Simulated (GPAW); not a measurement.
Records of electronic-structure calculations.

### A GW chain in GPAW: TiS2 (2H monolayer)

The cell holds 3 atoms: 1 Ti and 2 S. Cell: a = 3.255 Å, b = 3.255 Å, c = 14.400 Å, α = 90.0°, β = 90.0°, γ = 120.0°. Vacuum lies along c.

| Property | Result |
| --- | --- |
| method | DFT, LDA, plane waves, PAW (and 1 further level or step) |
| program | GPAW 26.7.0 |
| settings of one run | cutoff 550 eV, GPAW PAW setups 1.2.1 data release, 9×9×1 k-mesh |
| cost | 5 runs, 3.5 min in all on 4 MPI ranks of Arm Neoverse V1, shared host (the runs of this entry) |
| notes | Values taken over the cell’s volume include its vacuum. The start is a generated structure, not a measured one. Bands and cutoff are finite, so the gap is not at the basis limit. The miss can reach some tenths of an eV and take either sign; the mesh is an error of its own. |
| LDA gap | 0.61 eV, indirect |
| G0W0 gap on the mesh | 1.64 eV |
| GW settings | 9×9×1 mesh, 99 bands, screening to 48 eV, full frequency, Hilbert transform |
| known limits | not at the basis limit |

G0W0 moves the gap on the mesh from 0.62 eV to 1.64 eV (+1.02 eV), with Z of 0.68 and 0.68 at the edges. Only 3 of the mesh's irreducible points were corrected, so a valley elsewhere could overtake.

[Runs of the session that timed out or met a known fault of the program may be left out.]

[Hosts, paths, dates, database ids (printed as entryN), source tags and the programs' standing remarks are cut or masked in the printed files.]
